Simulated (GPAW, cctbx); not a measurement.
## HfNb2: deformation density and structure factors from DFT

Question: by how much does bonding change the X-ray structure factors of HfNb2, how firmly does DFT give the change, and what does a routine refinement make of it?

The cell comes from substitution in a known structure type and wasn't matched to any measured phase. All numbers below are calculated.

### 1. Find the equilibrium geometry

The density hangs on the geometry, so cell and atoms are relaxed first, with the symmetry held. The cutoff is set higher than for the density because stress converges slowly with plane waves.

Settings: GPAW 26.7.0, PBE, 570 eV, 4×4×4 k-points, Fermi–Dirac width 0.1 eV, BFGS to 0.03 eV/Å.

```text
cell
1.0
     0.000000000    0.000000000   -4.874000000
     0.000000000    5.045000000    0.000000000
     4.588500000   -2.522500000    0.000000000
Hf Nb
2 4
Direct
0.250000000 0.228800000 0.000000000
0.750000000 0.771200000 0.000000000
0.250000000 0.903400000 0.327800000
0.250000000 0.575600000 0.672200000
0.750000000 0.424400000 0.327800000
0.750000000 0.096600000 0.672200000
```

```console
$ OMP_NUM_THREADS=1 mpirun -n 4 gpaw python run.py > gpaw.log
```

```text
BFGS:    0      -55.668783        1.346714
BFGS:    1      -55.786751        1.080120
BFGS:    2      -56.028718        0.769089
BFGS:    3      -56.042673        0.724218
...
BFGS:   17      -56.380704        0.044316
BFGS:   18      -56.381071        0.035774
BFGS:   19      -56.381351        0.027251
cell  4.7717 4.7839 5.6516  115.04 90.00 90.00
volume 116.887 A^3, largest force 0.029 eV/A, largest stress 0.20 GPa
```

After 19 steps the volume has changed by +3.6 % and the energy by -0.713 eV; the largest stress left is 0.20 GPa. It took 6 min on 4 cores of Intel(R) Xeon(R) Platinum 8488C (Sapphire Rapids) (shared host), peak memory 1.4 GiB.

Relaxed structure: Cmcm (no. 63), a = 10.2409 Å, b = 4.7839 Å, c = 4.7717 Å, α = 90.00°, β = 90.00°, γ = 90.00°.

| atom | mult. | x | y | z |
| --- | --- | --- | --- | --- |
| Hf1 | 4 | 0 | 0.2491 | 3/4 |
| Nb1 | 8 | 0.1808 | 3/4 | 3/4 |

### 2. The all-electron density

X-rays see the whole electron density, so the PAW density is rebuilt with its core regions. Subtracting spherical free atoms from the same code cancels the cores and leaves the deformation density Δρ, the part due to bonding.

Settings: PBE, 450 eV, 5×6×6 k-points (along the axes of the calculation cell), Fermi–Dirac width 0.1 eV; primitive cell of 6 atoms.

```console
$ OMP_NUM_THREADS=1 mpirun -n 4 gpaw python run.py > gpaw.log
```

```text
|iter:   1|       0s |  -58.976891 | +0.13 |       |
|iter:   2|       3s |  -58.388061 | -1.80 | -1.09 |
|iter:   3|       5s |  -56.914912 | -0.82 | -1.13 |
...
|iter:   9|      20s |  -56.200940c| -6.42 | -4.26c|
|iter:  10|      23s |  -56.200940c| -7.29 | -4.85c|
|iter:  11|      24s |  -56.200939c| -7.74c| -5.38c|
```

```text
gpts.py:43: UserWarning: Initial realspace grid (24,24,28) inconsistent with symmetries.
gpts.py:43: UserWarning: Initial realspace grid (24,24,28) inconsistent with symmetries.
gpts.py:43: UserWarning: Initial realspace grid (24,24,28) inconsistent with symmetries.
gpts.py:43: UserWarning: Initial realspace grid (24,24,28) inconsistent with symmetries.
gpts.py:70: UserWarning: Using symmetrized grid: (24,28,28).
gpts.py:70: UserWarning: Using symmetrized grid: (24,28,28).
gpts.py:70: UserWarning: Using symmetrized grid: (24,28,28).
gpts.py:70: UserWarning: Using symmetrized grid: (24,28,28).
grid (48, 56, 56)  electrons 308.000  moved by bonding 1.984 e
deformation density beyond 0.5 A of the nuclei: max 0.057, min -0.211 e/A^3
atom        x       y       z   Voronoi charge  moment
Hf1    0.2500  0.2491  0.0000      0.011       0.00
Hf2    0.7500  0.7509  0.0000      0.011       0.00
Nb3    0.2500  0.9308  0.3615     -0.005       0.00
Nb4    0.2500  0.5693  0.6385     -0.005       0.00
Nb5    0.7500  0.4307  0.3615     -0.005       0.00
Nb6    0.7500  0.0692  0.6385     -0.005       0.00
mean inner potential of superposed free atoms 27.950 V
total magnetic moment 0.000 muB
```

Deformation density in a plane through the shortest contact of the Nb atom at the origin, in 0.01 e/Å³ (clipped at ±99); x from -1.6 to 4.4 Å, y from 2.4 down to -2.4 Å:

```text
  .   .   2  -3   2   1  -4  -1  -5  -2  -4  -2   2   0  -8 -14
-18  -1  -4  -2   4   3  -2  -5  -3  -3  -4   0   3   3   0  -2
-13  -5  -1   4   5   4   2   0  -1   0   0   2   3   4   3   3
  1   3   5   5   2   0   2   4   4   2   1  -1  -1   1   3   2
  5   5   2  -2  -9 -15  -4   4   5   0  -3  -8 -13  -5   1   1
  3   2  -4  -2   . -17  -7   4   4  -4   0   . -14  -7   0   0
  1   1  -3   .   .   .  -2   4   4  -2   .   .   .  -3   1   1
  0   0  -7 -14   .   0  -4   4   4  -7 -17   .  -2  -4   2   3
  1   1  -5 -13  -8  -3   0   5   4  -4 -15  -9  -2   2   5   5
  2   3   1  -1  -1   1   2   4   4   2   0   2   5   5   3   1
  3   3   4   3   2   0   0  -1   0   2   4   5   4  -1  -5 -13
 -2   0   3   3   0  -4  -3  -3  -5  -2   3   4  -2  -4  -1 -18
-14  -8   0   2  -2  -4  -2  -5  -1  -4   1   2  -3   2   .   .
```

Atoms in or within 0.15 Å of the plane: Nb (4.1, -2.4), Nb (0.0, 0.0), Nb (2.8, 0.0), Nb (-1.3, 2.4) Å. Dots mark points within about 0.45 Å of a nucleus; large values next to them are atomic features.

Hardly any net charge crosses the Voronoi midplanes, which need not mean no transfer: free-atom tails already reach into the neighbours' cells. Along the shortest contact from the Nb atom at the map's origin, Nb–Nb at 2.78 Å, Δρ is +0.05 e/Å³ at the midpoint: little piles up between the atoms, as is usual in a metallic crystal, which this run finds. At the midpoints of other shortest contacts it is +0.01 (Hf–Nb, 3.02 Å) and +0.01 (Hf–Hf, 3.37 Å) e/Å³. Point values carry grid noise of about 0.01 e/Å³. The run needed 11 iterations, 39 s.

### 3. From the density to structure factors

The Fourier components of Δρ, added to those of the free atoms, give the static X-ray structure factors; the Mott–Bethe relation turns them into the Fourier components V of the potential that fast electrons feel.

```text
static structure factors of the conventional cell: F in electrons, V (Mott-Bethe) in volts
   h  k  l      d  |F| table  |F| free   |F| DFT   change   |V| free  |V| DFT  change %
   2  0  0  5.1204    77.034    77.196    77.027   -0.168     0.347    0.260    -24.9
   1  1  0  4.3343     1.525     1.525     1.533    0.008     0.045    0.042     -6.6
   1  1  1  3.2083   138.982   138.948   139.361    0.413     2.182    2.098     -3.8
   3  1  0  2.7787     1.375     1.374     1.374   -0.001     0.032    0.033      0.3
   4  0  0  2.5602   200.836   200.586   200.500   -0.086     4.128    4.139      0.3
   3  1  1  2.4013   487.390   486.849   484.693   -2.156    13.300   13.543      1.8
   0  2  0  2.3920   495.792   495.237   493.049   -2.188    13.545   13.790      1.8
   0  0  2  2.3859   495.453   494.893   492.678   -2.215    13.516   13.764      1.8
   2  2  0  2.1672    76.155    75.848    76.523    0.676     0.060    0.002    -96.8
   2  0  2  2.1626    76.157    75.848    76.531    0.683     0.062    0.001    -98.5
   0  2  1  2.1383     2.588     2.582     2.575   -0.007     0.053    0.054      1.2
   1  1  2  2.0901     1.329     1.326     1.323   -0.004     0.027    0.028      1.2
   2  2  1  1.9732     2.628     2.622     2.614   -0.007     0.053    0.053      1.1
   5  1  0  1.8829     1.300     1.297     1.292   -0.005     0.025    0.026      1.5
```

The largest X-ray change is -2.21 e on 002, 0.4 % of |F|. For electrons V goes as (Z − F)/g², so a change of F counts against Z − F, which is small at low angle and wherever the atoms' terms cancel: |V| of 200 moves by -24.9 % (0.35 to 0.26 V) against -0.2 % in |F|. The tabulated Hartree–Fock atoms differ from the free DFT atoms by up to 0.56 e, so the choice of reference atom matters too.

### 4. How cheap can the run be?

Cutoff and k-mesh: one is changed at a time, to find what the result needs.

```csv
run,ΔF 002 (e),ΔF 020 (e),ΔF 311 (e),q(Nb) (e),moved (e),time
450 eV 5×6×6,-2.215,-2.188,-2.156,-0.005,1.984,39 s
250 eV 5×6×6,-2.255,-2.227,-2.193,-0.003,2.006,19 s
350 eV 5×6×6,-2.221,-2.193,-2.160,-0.008,1.985,26 s
750 eV 5×6×6,-2.215,-2.186,-2.156,-0.006,1.979,62 s
450 eV 2×2×2,-2.110,-2.093,-2.260,-0.011,2.005,11 s
450 eV 3×3×3,-2.357,-2.285,-2.102,-0.006,1.983,14 s
```

Within 0.04 e of the base on all three: 350 eV 5×6×6 and 750 eV 5×6×6. The largest error, 0.142 e, comes with 450 eV 3×3×3. Times are from shared hosts.

### 5. Refining ordinary atoms against data with bonding

Routine crystallography fits spherical atoms. To see the bias, intensities are simulated from tabulated atoms plus the DFT change ΔF, so that bonding alone can misfit (3772 reflections of the full sphere, merged to the counts below, to 0.5 Å, 1.5 % proportional noise plus counting noise, assumed isotropic U as listed, Δρ smeared by the mean U) and refined with cctbx over different ranges.

```
                    range  data      R1  GooF  U Hf1 (true 0.0042)  U Nb1 (true 0.0052)  largest shift (Å)  Δρ max, min (e/Å³)
                 all data   550  0.0054  0.97               0.0042               0.0052             0.0001         0.52, -0.97
 low resolution, d > 0.84   124  0.0048  1.08               0.0041               0.0051             0.0004         0.40, -0.31
     high order, d < 0.75   376  0.0060  0.92               0.0042               0.0052             0.0001         0.52, -0.55
occupancies free, d > 0.7   208  0.0047  1.05               0.0042               0.0051             0.0002         0.39, -0.51
```

With all data GooF is 0.97, so at this noise the bonding hardly shows; the top residual peak, near noise level, lies 1.17 Å from Nb and 2.01 Å from Nb. No U is off by more than 3 s.u. at low resolution. With Hf1 held at 1 and the scale free, the other occupancies refine to Nb1 0.999(0.001), within three s.u. of full.

### 6. Answer

Bonding moves 1.98 e in the primitive cell of HfNb2 and changes the structure factors of the conventional cell in the table above by at most 2.21 e (002, 0.4 %), and among reflections above 2 % of the strongest by up to 0.9 % (202). The shortest bond, Nb–Nb, has Δρ = +0.05 e/Å³ at its midpoint, with no localised bond charge. Within 0.04 e of the base on all three: 350 eV 5×6×6 and 750 eV 5×6×6. The largest error, 0.142 e, comes with 450 eV 3×3×3. With all data GooF is 0.97, so at this noise the bonding hardly shows. Limits: static density, frozen cores, no spin–orbit coupling.

[Outputs are excerpts: Python notices, other lines and further rows are left out; steps that failed or that the build refused (PBEsol, TPSS) are not shown.]

[Logs are printed without paths, hosts, clocks, repeated set-up lines and the standing remarks that a program may print on its own settings, such as how far it seeks lower states.]
